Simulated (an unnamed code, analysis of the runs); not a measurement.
# From contact to tunnelling in a linear Zr-Br chain, part 4 of 5

How fast does the current decay across a gap in a linear Zr-Br chain?

unnamed code; DFT PBE, plane waves, PAW; relaxation of a chain's period (the session's first sound run).

So far, conductance of the junction (G₀): step 4 (transmission, stretch of the bond -0.2 Å) 0.935; step 5 (stretch of the bond 0.3 Å) 0.843; step 7 (stretch of the bond 0.7 Å) 0.431; step 8 (stretch of the bond 1.2 Å) 0.129.

### 9. The open system, stretch of the bond 1.8 Å

Level of this step: DFT PBE, plane waves, PAW; transmission of a junction in a chain (unnamed code).

The bond is now opened by 1.8 Å, the other bonds kept.

The cell differs from the one that the last finished run ended in (c 32.581 → 33.181 Å).

File input.yaml:

```yaml
crystal:
  lattice:
    - [7.5, 0.0, 0.0]
    - [0.0, 7.5, 0.0]
    - [0.0, 0.0, 33.1808400514]
  atoms:
    - { symbol: Zr, position: [0.5, 0.5, 0.0], spin: 1.3 }
    - { symbol: Br, position: [0.5, 0.5, 0.078812652] }
    - { symbol: Zr, position: [0.5, 0.5, 0.157625304], spin: 1.3 }
    - { symbol: Br, position: [0.5, 0.5, 0.236437956] }
    - { symbol: Zr, position: [0.5, 0.5, 0.315250609], spin: 1.3 }
    - { symbol: Br, position: [0.5, 0.5, 0.394063261] }
    - { symbol: Zr, position: [0.5, 0.5, 0.527124087], spin: 1.3 }
    - { symbol: Br, position: [0.5, 0.5, 0.605936739] }
    - { symbol: Zr, position: [0.5, 0.5, 0.684749391], spin: 1.3 }
    - { symbol: Br, position: [0.5, 0.5, 0.763562044] }
    - { symbol: Zr, position: [0.5, 0.5, 0.842374696], spin: 1.3 }
    - { symbol: Br, position: [0.5, 0.5, 0.921187348] }
magnetization:
  spin_polarized: true
kpoints:
  mp_grid: { grid: [1, 1, 4] }
scf:
  occupations: { method: fermi_dirac, width: 0.05 }
hamiltonian:
  xc: pbe
output:
  transmission:
    e_range: [-2, 2]
    de: 0.035
    kmesh: [1, 1]
    reduced_basis: true
    leads: [[10, 0]]
  dos: { projected: true, e_range: [-4, 3] }
  write_potential: true
  write_density: true
  volumetric_format: npy
  elf: true
```

Launch:

```console
$ dft run input.yaml --threads 4 --pin off --max-ram 8192MiB --backend cpu --events-out ev --progress --plain --runs-dir out
```

Numbers of over 12 decimals in the logs are rounded to 6 here.

The log of the run:

```text
[...]
Crystal: 12 atoms, lattice volume = 1866.422 Å³
Basis set: ecut = 420 eV, 36567 PW (Γ)
Bands: 74, of which v1, the nominal top of the filled ones, is band 57 counted from 1 (56 counted from 0)
Symmetry: 8 space group operations
[...]
k-points: 3 of 4 (time reversal used)
[...]
Starting moments: Σ|m| = 7.8 μB on 6 of 12 sites
[...]
filled         : 28.8 meV under the level at which it is neutral
    channels       : 2.000000e0 up, 0.000000e0 down
[...]
slowest decay  : 0.2552 /Å at (0.0000, 0.0000)
  junction   : crystal 0 to crystal 0, 2.01 to 29.96 Å
    transmission   : 5.322223e-2 up, 0.000000e0 down
[...]
conductance    : 3.6650e12 S/m² at 300 K (3.6515e12 on every other energy)
[...]
resistance     : 2.6579e-1 Ω µm² beyond half of each lead's own
[key lines of the parts left out:]
SCF converged after 19 iterations (16 of them on 74 bands)
Magnetization: 17.9995 μB (65.9997 up, 48.0003 down)
Free energy (F): -41789.685665 eV
Fermi energy:    -1.101936 eV
```

Wall time 2.7 min (4 threads of Intel Xeon Platinum 8488C (Sapphire Rapids), shared host); peak memory 3.5 GiB.

Transmission against energy, zero at the Fermi level:

```tsv
energy (eV)	spin up	spin down
-2.000	0	0
-1.790	0	0
-1.615	0	0
-1.405	0	0
-1.195	0	0
-0.985	0.0360	0
-0.950	0.274	0
-0.810	0	0
-0.600	0	0
-0.390	0.0303	0
-0.215	0.0437	0
-0.005	0.0532	0
0.205	0.0568	0
0.415	0.0575	0.00157
0.590	0.0581	0.0985
0.765	0.0590	0.258
0.800	0.0590	0.473
1.010	0.0274	0.0429
1.185	0.00171	0.0593
1.395	0.0582	0.0512
1.605	0.117	0.0776
1.815	0.182	0.119
```

The conductance is 0.0266 G₀, with 2 spin-up and 0 spin-down channels open in the lead. The conductance is 0.21 times that of the last run that gave one. The lead's Hamiltonian steps by 99.1 meV, which the program calls too much for a lead. The largest term of the program's error estimate is 9 %.

### 10. Landauer integrals

This step: Landauer integrals over the computed T(E), interpolated linearly between its energies (analysis of the runs above).

Numbers from this step:

| Property | Result |
| --- | --- |
| conductance at 300 K, interpolated from T(E) | 0.02660 G₀ |
| thermopower at 300 K | -3.991 μV/K |
| Lorenz number over L0 | 0.9898 |

T(E) held rigid; rough near sharp steps of T(E). Table of conductance at 300 K by shift of the leads' level:

```tsv
shift of the leads' level (eV)	conductance at 300 K (G₀)
-1.15	4.6e-4
-1.10	0.00261
-1.00	0.0316
-0.95	0.0578
-0.85	0.00980
-0.80	0.00170
-0.55	0.00251
-0.50	0.00701
-0.45	0.0115
-0.35	0.0168
-0.30	0.0188
-0.20	0.0222
-0.15	0.0236
-0.05	0.0258
0.00	0.0266
0.05	0.0272
0.15	0.0281
0.20	0.0283
0.30	0.0287
0.35	0.0290
0.45	0.0348
0.50	0.0449
0.60	0.0800
0.65	0.0971
0.70	0.117
0.80	0.144
0.85	0.0761
0.95	0.0360
1.00	0.0341
1.10	0.0309
1.15	0.0315
1.20	0.0332
1.30	0.0425
1.35	0.0487
1.45	0.0643
1.50	0.0737
1.60	0.0965
1.65	0.110
```

T(E) held rigid; rough near sharp steps of T(E). Table of thermopower at 300 K by shift of the leads' level:

```tsv
shift of the leads' level (eV)	thermopower at 300 K (μV/K)
-1.15	-410
-1.05	-192
-0.95	-8.31
-0.90	109
-0.80	389
-0.55	-188
-0.45	-46.5
-0.35	-19.0
-0.25	-12.0
-0.20	-9.80
-0.10	-6.47
0.00	-3.99
0.10	-2.22
0.20	-1.10
0.30	-1.37
0.35	-4.39
0.45	-30.1
0.55	-42.4
0.65	-27.3
0.75	-17.8
0.85	102
0.90	62.4
1.00	12.2
1.10	-1.27
1.20	-12.8
1.30	-19.8
1.40	-20.3
1.45	-20.2
1.55	-19.7
1.65	-17.7
```

The two levels move by half the bias each and T(E) is held rigid. Table of current from the zero-bias T(E) by bias:

```tsv
bias (V)	current from the zero-bias T(E) (μA)
0.000	0
0.100	0.206
0.200	0.410
0.300	0.612
0.400	0.810
0.500	1.00
0.600	1.19
0.700	1.37
0.800	1.55
0.900	1.72
1.000	1.91
1.100	2.13
1.200	2.41
1.300	2.76
1.400	3.17
1.500	3.68
1.600	4.27
1.700	4.71
1.800	5.01
1.900	5.35
2.000	5.67
```

The thermopower is -3.99 μV/K. The Lorenz ratio is 0.99, where the Wiedemann-Franz law gives 1. Moving the level by up to 0.1 eV either way gives -6.5 to -2.2 μV/K.

### 11. Transmission between the leads, stretch of the bond 2.5 Å

This step: DFT PBE, plane waves, PAW; transmission of a junction in a chain (unnamed code).

The bond is now opened by 2.5 Å, the other bonds kept.

The cell differs from the one that the last finished run ended in (c 33.181 → 33.881 Å).

File input.yaml:

```yaml
crystal:
  lattice:
    - [7.5, 0.0, 0.0]
    - [0.0, 7.5, 0.0]
    - [0.0, 0.0, 33.8808400514]
  atoms:
    - { symbol: Zr, position: [0.5, 0.5, 0.0], spin: 1.3 }
    - { symbol: Br, position: [0.5, 0.5, 0.077184332] }
    - { symbol: Zr, position: [0.5, 0.5, 0.154368664], spin: 1.3 }
    - { symbol: Br, position: [0.5, 0.5, 0.231552996] }
    - { symbol: Zr, position: [0.5, 0.5, 0.308737328], spin: 1.3 }
    - { symbol: Br, position: [0.5, 0.5, 0.38592166] }
    - { symbol: Zr, position: [0.5, 0.5, 0.536894008], spin: 1.3 }
    - { symbol: Br, position: [0.5, 0.5, 0.61407834] }
    - { symbol: Zr, position: [0.5, 0.5, 0.691262672], spin: 1.3 }
    - { symbol: Br, position: [0.5, 0.5, 0.768447004] }
    - { symbol: Zr, position: [0.5, 0.5, 0.845631336], spin: 1.3 }
    - { symbol: Br, position: [0.5, 0.5, 0.922815668] }
magnetization:
  spin_polarized: true
kpoints:
  mp_grid: { grid: [1, 1, 4] }
scf:
  occupations: { method: fermi_dirac, width: 0.05 }
hamiltonian:
  xc: pbe
output:
  transmission:
    e_range: [-2, 2]
    de: 0.035
    kmesh: [1, 1]
    reduced_basis: true
    leads: [[10, 0]]
  dos: { projected: true, e_range: [-4, 3] }
  write_potential: true
  write_density: true
  volumetric_format: npy
```

The log of the run:

```text
[...]
Crystal: 12 atoms, lattice volume = 1905.797 Å³
Basis set: ecut = 420 eV, 37265 PW (Γ)
Bands: 74, of which v1, the nominal top of the filled ones, is band 57 counted from 1 (56 counted from 0)
Symmetry: 8 space group operations
[...]
k-points: 3 of 4 (time reversal used)
[...]
Starting moments: Σ|m| = 7.8 μB on 6 of 12 sites
[...]
filled         : 28.7 meV under the level at which it is neutral
    channels       : 2.000000e0 up, 0.000000e0 down
[...]
slowest decay  : 0.2552 /Å at (0.0000, 0.0000)
  junction   : crystal 0 to crystal 0, 2.01 to 30.66 Å
    transmission   : 8.555203e-3 up, 0.000000e0 down
[...]
conductance    : 5.8994e11 S/m² at 300 K (5.8758e11 on every other energy)
[...]
resistance     : 1.6880e0 Ω µm² beyond half of each lead's own
[key lines of the parts left out:]
SCF converged after 36 iterations (32 of them on 74 bands)
Magnetization: 17.9995 μB (65.9997 up, 48.0003 down)
Free energy (F): -41789.616662 eV
Fermi energy:    -1.160023 eV
```

It took 2.5 min on 4 threads; peak memory 3.5 GiB.

Transmission against energy, zero at the Fermi level:

```tsv
energy (eV)	spin up	spin down
-2.00	0	0
-1.90	0	0
-1.79	0	0
-1.69	0	0
-1.58	0	0
-1.48	0	0
-1.37	0	0
-1.23	0	0
-1.12	0	0
-1.02	0.00246	0
-0.95	0.0406	0
-0.92	0.0129	0
-0.81	0	0
-0.70	0	0
-0.60	0	0
-0.49	0.00279	0
-0.39	0.00474	0
-0.28	0.00602	0
-0.18	0.00713	0
-0.07	0.00806	0
-0.01	0.00856	0
0.07	0.00896	0
0.17	0.00940	0
0.28	0.00971	0
0.38	0.00996	0
0.48	0.0102	0.00374
0.59	0.0105	0.0234
0.69	0.0109	0.0400
0.80	0.0114	0.121
0.87	0.0116	4.6e-4
0.91	0.0115	0.00118
1.01	0.00680	0.00648
1.11	0	0.00959
1.22	0.00401	0.00833
1.36	0.0183	0.00738
1.47	0.0307	0.00823
1.57	0.0451	0.0107
1.68	0.0623	0.0151
1.78	0.0822	0.0200
1.89	0.105	0.0230
1.99	0.130	0.0238
```

The conductance is 0.00428 G₀, with 2 spin-up and 0 spin-down channels open in the lead. The conductance is 0.16 times that of the last run that gave one. The lead's Hamiltonian steps by 103.1 meV, which the program calls too much for a lead. The largest term of the program's error estimate is 12 %.

### 12. Transmission between the leads, stretch of the bond 3.3 Å

The bond is now opened by 3.3 Å, the other bonds kept.

The cell differs from the one that the last finished run ended in (c 33.881 → 34.681 Å).

input.yaml, the sections that differ from step 11:

```yaml
crystal:
  lattice:
    - [7.5, 0.0, 0.0]
    - [0.0, 7.5, 0.0]
    - [0.0, 0.0, 34.6808400514]
  atoms:
    - { symbol: Zr, position: [0.5, 0.5, 0.0], spin: 1.3 }
    - { symbol: Br, position: [0.5, 0.5, 0.075403883] }
    - { symbol: Zr, position: [0.5, 0.5, 0.150807766], spin: 1.3 }
    - { symbol: Br, position: [0.5, 0.5, 0.226211649] }
    - { symbol: Zr, position: [0.5, 0.5, 0.301615532], spin: 1.3 }
    - { symbol: Br, position: [0.5, 0.5, 0.377019415] }
    - { symbol: Zr, position: [0.5, 0.5, 0.547576702], spin: 1.3 }
    - { symbol: Br, position: [0.5, 0.5, 0.622980585] }
    - { symbol: Zr, position: [0.5, 0.5, 0.698384468], spin: 1.3 }
    - { symbol: Br, position: [0.5, 0.5, 0.773788351] }
    - { symbol: Zr, position: [0.5, 0.5, 0.849192234], spin: 1.3 }
    - { symbol: Br, position: [0.5, 0.5, 0.924596117] }
# magnetization, kpoints, scf, hamiltonian, output: as in step 11
```

The log of the run:

```text
[...]
Crystal: 12 atoms, lattice volume = 1950.797 Å³
Basis set: ecut = 420 eV, 38243 PW (Γ)
Bands: 74, of which v1, the nominal top of the filled ones, is band 57 counted from 1 (56 counted from 0)
Symmetry: 8 space group operations
[...]
k-points: 3 of 4 (time reversal used)
[...]
Starting moments: Σ|m| = 7.8 μB on 6 of 12 sites
[...]
filled         : 28.7 meV under the level at which it is neutral
    channels       : 2.000000e0 up, 0.000000e0 down
[...]
slowest decay  : 0.2551 /Å at (0.0000, 0.0000)
  junction   : crystal 0 to crystal 0, 2.01 to 31.46 Å
    transmission   : 1.105255e-3 up, 0.000000e0 down
[...]
conductance    : 7.6391e10 S/m² at 300 K (7.6057e10 on every other energy)
[...]
resistance     : 1.3084e1 Ω µm² beyond half of each lead's own
[key lines of the parts left out:]
SCF converged after 39 iterations (35 of them on 74 bands)
Magnetization: 17.9995 μB (65.9998 up, 48.0002 down)
Free energy (F): -41789.582649 eV
Fermi energy:    -1.221995 eV
```

The job ended after 3.9 min (4 threads; peak memory 3.6 GiB; 14 min of CPU time).

The conductance is 5.5e-4 G₀, with 2 spin-up and 0 spin-down channels open in the lead. The conductance is 0.13 times that of the last run that gave one. The lead's Hamiltonian steps by 104.7 meV, which the program calls too much for a lead. The largest term of the program's error estimate is 17 %.

### 13. The open system, stretch of the bond 4.2 Å

The bond is now opened by 4.2 Å, the other bonds kept.

The cell differs from the one that the last finished run ended in (c 34.681 → 35.581 Å).

input.yaml, the sections that differ from step 12:

```yaml
crystal:
  lattice:
    - [7.5, 0.0, 0.0]
    - [0.0, 7.5, 0.0]
    - [0.0, 0.0, 35.5808400514]
  atoms:
    - { symbol: Zr, position: [0.5, 0.5, 0.0], spin: 1.3 }
    - { symbol: Br, position: [0.5, 0.5, 0.073496579] }
    - { symbol: Zr, position: [0.5, 0.5, 0.146993157], spin: 1.3 }
    - { symbol: Br, position: [0.5, 0.5, 0.220489736] }
    - { symbol: Zr, position: [0.5, 0.5, 0.293986314], spin: 1.3 }
    - { symbol: Br, position: [0.5, 0.5, 0.367482893] }
    - { symbol: Zr, position: [0.5, 0.5, 0.559020529], spin: 1.3 }
    - { symbol: Br, position: [0.5, 0.5, 0.632517107] }
    - { symbol: Zr, position: [0.5, 0.5, 0.706013686], spin: 1.3 }
    - { symbol: Br, position: [0.5, 0.5, 0.779510264] }
    - { symbol: Zr, position: [0.5, 0.5, 0.853006843], spin: 1.3 }
    - { symbol: Br, position: [0.5, 0.5, 0.926503421] }
# magnetization, kpoints, scf, hamiltonian, output: as in step 12
```

The log of the run:

```text
[...]
Crystal: 12 atoms, lattice volume = 2001.422 Å³
Basis set: ecut = 420 eV, 39159 PW (Γ)
Bands: 74, of which v1, the nominal top of the filled ones, is band 57 counted from 1 (56 counted from 0)
Symmetry: 8 space group operations
[...]
k-points: 3 of 4 (time reversal used)
[...]
Starting moments: Σ|m| = 7.8 μB on 6 of 12 sites
[...]
filled         : 29.1 meV under the level at which it is neutral
    channels       : 2.000000e0 up, 0.000000e0 down
[...]
slowest decay  : 0.2552 /Å at (0.0000, 0.0000)
  junction   : crystal 0 to crystal 0, 3.22 to 33.58 Å
    transmission   : 1.120483e-4 up, 0.000000e0 down
[...]
conductance    : 7.7499e9 S/m² at 300 K (7.7129e9 on every other energy)
[...]
resistance     : 1.2903e2 Ω µm² beyond half of each lead's own
[key lines of the parts left out:]
SCF converged after 37 iterations (30 of them on 74 bands)
Magnetization: 17.9995 μB (65.9998 up, 48.0002 down)
Free energy (F): -41789.562198 eV
Fermi energy:    -1.288091 eV
```

Wall time 3.9 min (4 threads); peak memory 3.6 GiB.

The conductance is 5.6e-5 G₀, with 2 spin-up and 0 spin-down channels open in the lead. The conductance is 0.10 times that of the last run that gave one. The lead's Hamiltonian steps by 105.6 meV, which the program calls too much for a lead. The largest term of the program's error estimate is 20 %.

### 14. The series together

Times are for 4 threads of Intel Xeon Platinum 8488C (Sapphire Rapids), shared host. Results by setting:

```tsv
no.	stretch of the bond (Å)	conductance at 300 K (G₀)	time	memory (GiB)
1	-0.2	0.9347	2.6 min	3.2
2	0.3	0.8425	2.6 min	3.3
3	0.7	0.4311	2.7 min	3.4
4	1.2	0.1295	2.8 min	3.4
5	1.8	0.02661	2.7 min	3.5
6	2.5	0.004283	2.5 min	3.5
7	3.3	5.55e-4	3.9 min	3.6
8	4.2	5.63e-5	3.9 min	3.6
```

The runs together, line spin up. Transmission, spin up against energy, zero at the Fermi level:

```tsv
energy (eV)	-0.2	0.3	1.2	1.8	3.3	4.2
-2.000	0	0	0	0	0	0
-1.790	0	0	0	0	0	0
-1.615	0	0	0	0	0	0
-1.405	0	0	0	0	0	0
-1.195	0	0	0	0	0	0
-0.985	0.718	0.693	0.125	0.0360	0.00173	2.3e-4
-0.950	0.778	0.620	0.411	0.274	0.00378	3.3e-4
-0.880	0.906	0.853	0.0760	0.00828	2.6e-4	4.1e-5
-0.810	0	0	0	0	0	0
-0.600	0	0	0	0	0	0
-0.495	2.41	1.60	0.0838	0.0165	3.9e-4	5.0e-5
-0.390	1.79	1.52	0.153	0.0303	5.8e-4	5.5e-5
-0.215	1.85	1.65	0.222	0.0437	8.4e-4	8.1e-5
-0.005	1.86	1.68	0.259	0.0532	0.00111	1.1e-4
0.100	2.43	1.75	0.265	0.0556	0.00121	1.2e-4
0.170	1.86	1.69	0.266	0.0565	0.00126	1.3e-4
0.205	1.86	1.69	0.266	0.0568	0.00129	1.4e-4
0.415	1.85	1.67	0.261	0.0575	0.00142	1.6e-4
0.590	1.83	1.65	0.256	0.0581	0.00155	1.8e-4
0.765	1.76	1.57	0.245	0.0590	0.00173	2.1e-4
0.800	1.74	1.54	0.241	0.0590	0.00178	2.2e-4
1.010	0.592	0.443	0.0786	0.0274	0.00125	1.7e-4
1.185	0	0.0909	0.00415	0.00171	1.7e-4	2.7e-5
1.395	0.870	0.725	0.138	0.0582	0.00745	0.00215
1.605	0.922	0.822	0.242	0.117	0.0191	0.00615
1.815	0.946	0.870	0.334	0.182	0.0385	0.0139
```

### 15. The trend

This step: exponential fit of the tunnelling conductance (analysis of the runs above).

A straight line through the logarithm tests for exponential decay.

The conductance of the junction by stretch of one bond:

```tsv
stretch of one bond (Å)	conductance of the junction (G₀)
1.800	0.0266
2.500	0.00428
3.300	5.5e-4
4.200	5.6e-5
```

Least-squares line through the logarithm of the conductance of the junction (ln values against stretch of one bond). The fit:

```tsv
slope	intercept	r.m.s. residual	points
-2.564	0.9741	0.01317	4
```

By hand, from the two widest gaps: β = ln(5.5e-4 / 5.6e-5) / 0.9 Å = 2.54 per Å. With G ∝ exp(−2κd), κ = 1.271 Å⁻¹, and a flat barrier of ħ²κ²/2m = 3.81 eV·Å² × κ² = 6.16 eV would give it.

(Continued in part 5 of 5.)

[Logs are printed without paths, hosts, clocks, repeated set-up lines and the standing remarks that a program may print on its own settings, such as how far it seeks lower states.]

[Hosts, paths, dates, database ids (printed as entryN), source tags and the programs' standing remarks are cut or masked in the printed files.]
